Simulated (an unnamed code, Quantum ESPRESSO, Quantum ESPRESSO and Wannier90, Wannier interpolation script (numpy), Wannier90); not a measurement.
## 1T CrSe2 monolayer: anomalous Hall and Nernst conductivities from Wannier functions

Wanted: a Wannier model of 1T CrSe2 monolayer with spin–orbit coupling, checked against the run, and its Hall response.

Method: PBE, plane waves, spinors with spin–orbit coupling; Wannier interpolation, in Quantum ESPRESSO and Wannier90.

## 1. The starting structure

The cell holds 3 atoms: 1 Cr and 2 Se. Its edges and angles: a = 3.553 Å, b = 3.553 Å, c = 15.990 Å, α = 90.0°, β = 90.0°, γ = 120.0°. own sheet built from covalent radii, 13 A of vacuum; start for a relaxation. Vacuum lies along c.

Coordinates:

```cif
data_structure
_symmetry_space_group_name_H-M 'P 1'
_symmetry_Int_Tables_number 1
_cell_length_a 3.5535
_cell_length_b 3.5535
_cell_length_c 15.9900
_cell_angle_alpha 90.000
_cell_angle_beta 90.000
_cell_angle_gamma 120.000
_cell_volume 174.86
loop_
_atom_site_label
_atom_site_type_symbol
_atom_site_fract_x
_atom_site_fract_y
_atom_site_fract_z
_atom_site_occupancy
Cr1 Cr 0.00000 0.00000 0.50000 1
Se2 Se 0.33333 0.66667 0.59346 1
Se3 Se 0.66667 0.33333 0.40654 1
```

 

## 2. Coarse relaxation

The built sheet is only a guess, so atoms and in-plane cell are relaxed first, cheaply: no spin–orbit coupling and a coarse mesh. The height of the cell is held.

The input, input.yaml:

```yaml
crystal:
  lattice:
    - [3.55348, 0.0, 0.0]
    - [-1.77674, 3.077404, 0.0]
    - [0.0, 0.0, 15.99]
  atoms:
    - { symbol: Cr, position: [0.0, 0.0, 0.5], spin: 3.0 }
    - { symbol: Se, position: [0.33333333, 0.66666667, 0.59346164] }
    - { symbol: Se, position: [0.66666667, 0.33333333, 0.40653836] }
magnetization:
  spin_polarized: true
kpoints:
  mp_grid: { grid: [6, 6, 1] }
scf:
  occupations: { method: fermi_dirac, width: 0.05 }
  max_iter: 100
  lower_state_search: "off"
hamiltonian:
  xc: pbe
  pseudopotentials: { kind: paw, paw: { folder: soft_1 } }
relax:
  adjacent_minimum: "off"
  f_tol: 0.05
  max_steps: 40
  cell: { fix: [c, alpha, beta] }
```

The run is started by

```bash
> dft run input.yaml --threads 4 --pin off --max-ram 10240MiB --backend cpu --events-out ev --progress --plain --runs-dir out
```

Numbers of over 12 decimals in the logs are rounded to 6 here.

Log:

```text
Engine: dft, aarch64-unknown-linux-gnu
Pseudopotentials: kind: paw
Pseudopotential: Cr, paw, valence charge 14, recommended cutoff 420 eV (normal), soft_1/Cr.paw
Pseudopotential: Se, paw, valence charge 16, recommended cutoff 420 eV (normal), soft_1/Se.paw
Functional definition: PBE
  parameter kappa = 0.804
  parameter beta = 0.066725
[...]
F+E_penalty+E_count = -14317.25503595 eV   max|allowed force component| = 2.004e-3 eV/Å   (the final SCF, on the basis selected at the relaxed cell)
  cell:  # Å, volume = 164.8300 Å³
    - [3.450076, 0, 0]
    - [-1.725038, 2.987853, 0]
    - [0, 0, 15.99]
  atoms:
    - { symbol: Cr, position: [0, 0, 0.500000] }
    - { symbol: Se, position: [0.333333, 0.666667, 0.593419] }
    - { symbol: Se, position: [0.666667, 0.333333, 0.406581] }
[key lines of the parts left out:]
SCF converged after 8 iterations
Magnetization: 2.1199 μB (24.0600 up, 21.9400 down)
Free energy (F): -14317.255036 eV
Fermi energy:    0.095009 eV
P = ⅓ Tr σ = 0.0037 GPa (0.037 kbar)
```

Run time: 6.6 s. Hardware: 4 threads of Arm Neoverse V2, shared host; peak memory 0.48 GiB; 22 s of CPU time.

Step by step:

```
step  energy less that of the first step (eV)  largest force component (eV/Å)  pressure (GPa)  volume (Å³)
   1                                   0.0000                          0.3905           -1.55       174.86
   2                                  -0.0586                          0.0355           -0.09       166.45
   3                                  -0.0596                          0.0477           -0.02       164.00
  4*                                  -0.0588                          0.0472           -0.01       164.00
   5                                  -0.0593                          0.0020            0.00       164.83
  6*                                  -0.0594                          0.0020            0.00       164.83
```

Relaxation steps marked * repeat the geometry before them on a plane-wave basis chosen anew for their cell, so energy and pressure can jump there.

Forces are held to the 12 operations that the run works with; a distortion that breaks them can't arise in this run.

```
cell as run  before  after  change
      a (Å)   3.553  3.450  -2.9 %
      b (Å)   3.553  3.450  -2.9 %
```

The relaxed structure:

```
Cr Se
1.0
     3.45008    0.00000    0.00000
    -1.72504    2.98785    0.00000
     0.00000    0.00000   15.99000
Cr Se
1 2
Direct
  0.00000 0.00000 0.50000
  0.33333 0.66667 0.59342
  0.66667 0.33333 0.40658
```

## 3. Relaxation

A finer mesh and a tighter force limit finish the relaxation; a new start also renews the basis for the changed cell.

input.yaml, the sections that differ from step 2:

```yaml
crystal:
  lattice:
    - [3.4500758314, 0.0, 0.0]
    - [-1.7250379157, 2.9878533149, 0.0]
    - [0.0, 0.0, 15.99]
  atoms:
    - { symbol: Cr, position: [0.0, 0.0, 0.5], spin: 3.0 }
    - { symbol: Se, position: [0.3333333333, 0.6666666667, 0.5934189645] }
    - { symbol: Se, position: [0.6666666667, 0.3333333333, 0.4065810355] }
kpoints:
  mp_grid: { grid: [8, 8, 1] }
relax:
  adjacent_minimum: "off"
  f_tol: 0.01
  max_steps: 60
  cell: { fix: [c, alpha, beta] }
# magnetization, scf, hamiltonian: as in step 2
```

Log:

```text
[...]
Crystal: 3 atoms, lattice volume = 164.830 Å³
Basis set: ecut = 420 eV, 3209 PW (Γ), exchange–correlation on 48×48×216 points (8 copies of the dense FFT grid, shifted against one another)
Bands: 30, of which v1, the nominal top of the filled ones, is band 23 counted from 1 (22 counted from 0)
Symmetry: 12 space group operations
[...]
P = ⅓ Tr σ = 0.0073 GPa (0.073 kbar)
--- Relaxed structure (2 steps of the walk, 2 accepted, 1 SCFs on fresh bases) ---
[...]
cell:  # Å, volume = 165.1720 Å³
    - [3.453653, 0, 0]
    - [-1.726827, 2.990951, 0]
    - [0, 0, 15.99]
  atoms:
    - { symbol: Cr, position: [0, 0, 0.500000] }
    - { symbol: Se, position: [0.333333, 0.666667, 0.593343] }
    - { symbol: Se, position: [0.666667, 0.333333, 0.406657] }
[key lines of the parts left out:]
SCF converged after 8 iterations
Magnetization: 2.2244 μB (24.1122 up, 21.8878 down)
Free energy (F): -14317.257675 eV
Fermi energy:    0.073046 eV
```

Wall time 4 s (4 threads); peak memory 0.5 GiB; 14 s of CPU time.

Step by step:

```
step  energy less that of the first step (eV)  largest force component (eV/Å)  pressure (GPa)  volume (Å³)
   1                                   0.0000                          0.0070            0.05       164.83
   2                                   0.0000                          0.0026            0.01       165.17
  3*                                  -0.0001                          0.0026            0.01       165.17
```

Relaxation steps marked * repeat the geometry before them on a plane-wave basis chosen anew for their cell, so energy and pressure can jump there.

The run keeps the 12 symmetry operations that it works with, so distortions that break them were not tested.

```
cell as run  before  after  change
      a (Å)   3.450  3.454  +0.1 %
      b (Å)   3.450  3.454  +0.1 %
```

The relaxed structure:

```xyz
3
Lattice="3.4537 0.0000 0.0000 -1.7268 2.9910 0.0000 0.0000 0.0000 15.9900" Properties=species:S:1:pos:R:3
Cr    0.0000    0.0000    7.9950
Se    0.0000    1.9940    9.4876
Se    1.7268    0.9970    6.5024
```

The net moment goes from 2.12 to 2.22 μB between the two meshes, so the state isn't converged in the mesh.

The relaxations use PAW potentials, the runs below norm-conserving ones.

## 4. SCF on spinors

Anomalous and spin Hall currents need spin–orbit coupling here, so the states are spinors from the start. The run fixes the density and the energy scale for the windows of the Wannier step. With the coupling on, the direction of the moments lowers the symmetry and decides which components may be finite.

Starting order: parallel moments, majority spin along (0.00, 0.00, 1.00).

The input, scf.in:

```
&control
  calculation = 'scf', prefix = 'w', outdir = './tmp', pseudo_dir = './pseudo'
/
&system
  ibrav = 0, nat = 3, ntyp = 2
  ecutwfc = 80
  occupations = 'smearing', smearing = 'gauss', degauss = 0.009996
  nbnd = 59
  noncolin = .true., lspinorb = .true.
  starting_magnetization(1) = 0.321, angle1(1) = 0.0000, angle2(1) = 0.0000
/
&electrons
  conv_thr = 1e-09, mixing_beta = 0.4, mixing_mode = 'TF', electron_maxstep = 100
/
CELL_PARAMETERS angstrom
 3.45365304 -0.00000000 0.00000000
 -1.72682652 2.99095127 -0.00000000
 0.00000000 0.00000000 15.99000000
ATOMIC_SPECIES
 Cr 1.0 Cr.upf
 Se 1.0 Se.upf
ATOMIC_POSITIONS crystal
 Cr -0.00000000 0.00000000 0.50000000
 Se 0.33333333 0.66666667 0.59334276
 Se 0.66666667 0.33333333 0.40665724
K_POINTS automatic
 7 7 1 0 0 0
```

The run is started by

```bash
> OMP_NUM_THREADS=1 mpirun -n 4 pw.x -nk 4 -in scf.in > scf.out
```

Log:

```text
[excerpt: banner, timings and solver notes left out]
Program PWSCF v.7.5 starts
     bravais-lattice index     =            0
     lattice parameter (alat)  =       6.5265  a.u.
     unit-cell volume          =    1114.6361 (a.u.)^3
     number of atoms/cell      =            3
     number of atomic types    =            2
     number of electrons       =        46.00
     number of Kohn-Sham states=           59
     kinetic-energy cutoff     =      80.0000  Ry
     charge density cutoff     =     320.0000  Ry
     scf convergence threshold =      1.0E-09
     mixing beta               =       0.4000
     number of iterations used =            8  TF        mixing
     Exchange-correlation= PBE
                           (   1   4   3   4   0   0   0)
     Noncollinear calculation with spin-orbit
     celldm(1)=   6.526458  celldm(2)=   0.000000  celldm(3)=   0.000000
     celldm(4)=   0.000000  celldm(5)=   0.000000  celldm(6)=   0.000000
     crystal axes: (cart. coord. in units of alat)
               a(1) = (   1.000000  -0.000000   0.000000 )
               a(2) = (  -0.500000   0.866025  -0.000000 )
               a(3) = (   0.000000   0.000000   4.629880 )
     reciprocal axes: (cart. coord. in units 2 pi/alat)
               b(1) = (  1.000000  0.577350 -0.000000 )
               b(2) = (  0.000000  1.154701 -0.000000 )
               b(3) = (  0.000000  0.000000  0.215988 )
     PseudoPot. # 1 for Cr read from file:
     ./pseudo/Cr.upf
     Pseudo is Norm-conserving + core correction, Zval = 14.0
     Generated using ONCVPSP code by D. R. Hamann
     PseudoPot. # 2 for Se read from file:
     ./pseudo/Se.upf
     Pseudo is Norm-conserving + core correction, Zval = 16.0
     Generated using ONCVPSP code by D. R. Hamann
     atomic species   valence    mass     pseudopotential
     Cr               14.00     1.00000     Cr( 1.00)
     Se               16.00     1.00000     Se( 1.00)
     12 Sym. Ops., with inversion, found
   Cartesian axes
     site n.     atom                  positions (alat units)
         1        Cr     tau(   1) = (   0.0000000   0.0000000   2.3149401  )
         2        Se     tau(   2) = (  -0.0000000   0.5773503   2.7471059  )
         3        Se     tau(   3) = (   0.5000000   0.2886751   1.8827743  )
     number of k points=     8  Gaussian smearing, width (Ry)=  0.0100
                       cart. coord. in units 2pi/alat
        k(    1) = (   0.0000000   0.0000000   0.0000000), wk =   0.0204082
[... cut ...]
     2.0702   2.5892   2.7761   2.9153   3.3142   3.9373   6.6405   6.8807
     7.4588   7.5105   7.7682
          k = 0.1429 0.5774 0.0000 ( 13462 PWs)   bands (ev):
   -72.2227 -69.4547 -47.4938 -47.4933 -47.4576 -47.4570 -47.4160 -47.4154
   -47.4057 -47.4049 -46.6212 -46.6208 -46.5670 -46.5661 -46.5531 -46.5520
   -46.5282 -46.5263 -46.5139 -46.5131 -46.5054 -46.5048 -44.0525 -43.7001
   -43.2976 -41.0813 -40.7531 -40.4890 -11.8330 -11.8046 -11.6619 -11.6479
    -4.7852  -4.5418  -3.8003  -3.7651  -2.6266  -2.3949  -2.0434  -1.9021
    -1.8261  -1.5962  -1.4679  -1.4171  -0.3480  -0.1145   0.1099   1.8690
     2.3112   2.6883   2.7728   2.9732   3.5139   4.0121   6.4477   6.8299
     7.2186   7.3175   8.6441
          k = 0.2857 0.4949 0.0000 ( 13425 PWs)   bands (ev):
   -72.2226 -69.4545 -47.4936 -47.4934 -47.4575 -47.4571 -47.4159 -47.4155
   -47.4055 -47.4051 -46.6211 -46.6208 -46.5668 -46.5661 -46.5529 -46.5522
   -46.5279 -46.5267 -46.5137 -46.5133 -46.5052 -46.5049 -44.0532 -43.6998
   -43.2986 -41.0820 -40.7528 -40.4902 -11.8216 -11.7080 -11.6575 -11.5409
    -4.1942  -3.9748  -3.8579  -3.6297  -3.2525  -2.9935  -2.4116  -2.2593
    -2.1055  -1.8010  -1.7174  -1.4254  -0.3314  -0.0182   0.2322   1.9377
     2.4398   2.6001   2.6725   2.8155   3.2200   3.7881   6.9773   7.3895
     7.4690   7.7278   8.3362
     the Fermi energy is     0.3479 ev
!    total energy              =    -662.94647700 Ry
     estimated scf accuracy    <          9.7E-10 Ry
     smearing contrib. (-TS)   =      -0.00168538 Ry
     internal energy E=F+TS    =    -662.94479162 Ry
     The total energy is F=E-TS. E is the sum of the following terms:
     one-electron contribution =   -2172.56483909 Ry
     hartree contribution      =    1081.92173487 Ry
     xc contribution           =    -123.24888901 Ry
     ewald contribution        =     550.94720163 Ry
     total magnetization       =     0.00    -0.00     2.26 Bohr mag/cell
     absolute magnetization    =     3.19 Bohr mag/cell
     convergence has been achieved in  33 iterations
     XML data file, charge density, pseudopotentials, collected wavefunctions
     Called by init_run:
     Called by electrons:
     Called by c_bands:
     Called by *egterg:
     Called by h_psi:
     General routines
     Parallel routines
=------------------------------------------------------------------------------=
   JOB DONE.
=------------------------------------------------------------------------------=
=------------------------------------------------------------------------------=
   JOB DONE.
=------------------------------------------------------------------------------=
```

Hardware: 4 MPI ranks.

This step gave:

| Item | Value |
| --- | --- |
| Fermi energy | 0.3479 eV |
| magnetization | 0, 0, 2.26 μB |
| absolute magnetization | 3.19 μB |

Spin moment in the sphere by atom:

```
atom  x (μB)  y (μB)  z (μB)  size
 Cr1    0.00    0.00    2.46  2.46
 Se2    0.00    0.00   -0.16  0.16
 Se3    0.00    0.00   -0.16  0.16
```

The run ends ferromagnetic, in the typed pattern.

## 5. Reference path

A path that lies mostly off the mesh serves as the test of the interpolation.

The input, bands.in:

```
&control
  calculation = 'bands', prefix = 'w', outdir = './tmp', pseudo_dir = './pseudo', verbosity = 'low'
/
&system
  ibrav = 0, nat = 3, ntyp = 2
  ecutwfc = 80
  occupations = 'smearing', smearing = 'gauss', degauss = 0.009996
  nbnd = 59
  noncolin = .true., lspinorb = .true.
  starting_magnetization(1) = 0.321, angle1(1) = 0.0000, angle2(1) = 0.0000
/
&electrons
  conv_thr = 1e-09, mixing_beta = 0.4, mixing_mode = 'TF', electron_maxstep = 100, diago_full_acc = .true.
/
CELL_PARAMETERS angstrom
 3.45365304 -0.00000000 0.00000000
 -1.72682652 2.99095127 -0.00000000
 0.00000000 0.00000000 15.99000000
ATOMIC_SPECIES
 Cr 1.0 Cr.upf
 Se 1.0 Se.upf
ATOMIC_POSITIONS crystal
 Cr -0.00000000 0.00000000 0.50000000
 Se 0.33333333 0.66666667 0.59334276
 Se 0.66666667 0.33333333 0.40665724
K_POINTS crystal_b
4
 0.00000000 0.00000000 0.00000000 10
 0.50000000 0.00000000 0.00000000 10
 0.33333333 0.33333333 0.00000000 10
 0.00000000 0.00000000 0.00000000 10
```

The run is started by

```bash
> OMP_NUM_THREADS=1 mpirun -n 4 pw.x -nk 4 -in bands.in > bands.out
```

Log:

```text
[excerpt: banner, timings and solver notes left out]
[banner, memory and clock lines left out]
     bravais-lattice index     =            0
     lattice parameter (alat)  =       6.5265  a.u.
     unit-cell volume          =    1114.6361 (a.u.)^3
     number of atoms/cell      =            3
     number of atomic types    =            2
     number of electrons       =        46.00
     number of Kohn-Sham states=           59
     kinetic-energy cutoff     =      80.0000  Ry
     charge density cutoff     =     320.0000  Ry
     Exchange-correlation= PBE
[...]
-47.4051 -47.4050 -46.6224 -46.6218 -46.5684 -46.5669 -46.5520 -46.5517
   -46.5265 -46.5259 -46.5137 -46.5135 -46.5054 -46.5052 -44.0321 -43.7073
   -43.2753 -41.0577 -40.7611 -40.4631 -13.5231 -13.4280 -12.4974 -12.3211
    -4.3527  -4.0132  -2.3245  -2.2612  -1.4691  -1.3154  -0.9230  -0.8476
    -0.8335  -0.7985  -0.3837   0.9334   1.1426   1.2601   1.4705   1.8227
     1.8238   2.1580   3.2502   3.4797   4.0940   4.2577   5.0665   5.1531
     5.7390   5.7526   6.5072
     XML data file, pseudopotentials, collected wavefunctions
```

Hardware: 4 MPI ranks.

## 6. Non-self-consistent run

This interface needs every point of a uniform mesh, without symmetry, and many empty states for the outer window.

The input, nscf.in:

```
&control
  calculation = 'nscf', prefix = 'w', outdir = './tmp', pseudo_dir = './pseudo', verbosity = 'low'
/
&system
  ibrav = 0, nat = 3, ntyp = 2
  ecutwfc = 80
  occupations = 'smearing', smearing = 'gauss', degauss = 0.009996
  nbnd = 122
  noncolin = .true., lspinorb = .true.
  starting_magnetization(1) = 0.321, angle1(1) = 0.0000, angle2(1) = 0.0000
  nosym = .true., noinv = .true.
/
&electrons
  conv_thr = 1e-09, mixing_beta = 0.4, mixing_mode = 'TF', electron_maxstep = 100, diago_full_acc = .true.
/
CELL_PARAMETERS angstrom
 3.45365304 -0.00000000 0.00000000
 -1.72682652 2.99095127 -0.00000000
 0.00000000 0.00000000 15.99000000
ATOMIC_SPECIES
 Cr 1.0 Cr.upf
 Se 1.0 Se.upf
ATOMIC_POSITIONS crystal
 Cr -0.00000000 0.00000000 0.50000000
 Se 0.33333333 0.66666667 0.59334276
 Se 0.66666667 0.33333333 0.40665724
K_POINTS crystal
25
 0.0000000000 0.0000000000 0.0000000000 0.04000000
 0.0000000000 0.2000000000 0.0000000000 0.04000000
 0.0000000000 0.4000000000 0.0000000000 0.04000000
 ... (the rest of the uniform mesh)
```

The run is started by

```bash
> OMP_NUM_THREADS=1 mpirun -n 4 pw.x -nk 4 -in nscf.in > nscf.out
```

Log:

```text
[excerpt: banner, timings and solver notes left out]
[banner, memory and clock lines left out]
     bravais-lattice index     =            0
     lattice parameter (alat)  =       6.5265  a.u.
     unit-cell volume          =    1114.6361 (a.u.)^3
     number of atoms/cell      =            3
     number of atomic types    =            2
     number of electrons       =        46.00
     number of Kohn-Sham states=          122
     kinetic-energy cutoff     =      80.0000  Ry
     charge density cutoff     =     320.0000  Ry
[...]
15.2823  15.3010  15.6672  15.7317  16.1985  16.2867  16.6139  16.6327
    17.2310  17.2365  17.8779  17.9157  17.9965  18.0576  18.3248  18.4180
    19.0364  19.1074  19.4521  19.4666  19.5481  19.6075  20.0089  20.2430
    20.8320  20.8875  21.0449  21.1133  22.0676  22.0904  22.3455  22.6135
    23.0371  23.1052
     the Fermi energy is     0.2707 ev
     (compare with:     0.3479 eV, computed in scf)
     XML data file, pseudopotentials, collected wavefunctions
```

Hardware: 4 MPI ranks.

## 7. Overlaps, projections and spin matrices

Overlaps between neighbouring points give spreads and the position operator; the spin matrices serve the spin current.

The input, pw2wan.in:

```
&inputpp
  outdir = './tmp', prefix = 'w', seedname = 'w'
  write_mmn = .true., write_amn = .true., write_spn = .true., spn_formatted = .true.
/
```

The run is started by

```bash
> OMP_NUM_THREADS=1 mpirun -n 4 pw2wannier90.x -in pw2wan.in > pw2wannier90.out
```

Log:

```text
[excerpt: banner, timings and solver notes left out]
[banner, memory and clock lines left out]
     Reading nscf_save data
     ./tmp/w.save/
     IMPORTANT: XC functional enforced from input :
     Exchange-correlation= PBE
                           (   1   4   3   4   0   0   0)
     Any further DFT definition will be discarded
     Please, verify this is what you really want
     Reading collected, re-writing distributed wavefunctions
      Spin CASE ( non-collinear )
  Wannier mode is: standalone
  -----------------
  *** Reading nnkp
  -----------------
[...]
0.000000    0.000000    2.314940  2  1  1    1.000000
[... cut ...]
  *** Compute  A projections
  Number of local k points =       25
  AMN calculated
  ---------------
  *** Compute  M
  ---------------
  Number of local k points =       25
  MMN calculated
  ------------------
  *** Compute  Spin
  ------------------
  Number of local k points =       25
  SPIN calculated
  *** Orbital terms are not computed
  *** SHC terms are not computed
  ----------------
  *** Write bands
  ----------------
  *** Plot info is not printed
  *** Parity info is not printed
  ------------
  *** Stop pp
  ------------
     Internal routines:
     Internal routines:
```

(Part 1 of 3 ends here.)

[Logs and program files are shortened in this print: banners, set-up blocks, solver, clock and traceback lines can be left out without a mark of their own.]

[Logs are printed without paths, hosts, clocks, repeated set-up lines and the standing remarks that a program may print on its own settings, such as how far it seeks lower states.]

[Hosts, paths, dates, database ids (printed as entryN), source tags and the programs' standing remarks are cut or masked in the printed files.]

[Where a cell is said to come from a database of computed structures, the database is the Materials Project.]

[Lattice constants of own cells that a recipe calls measured were typed without a cited source.]
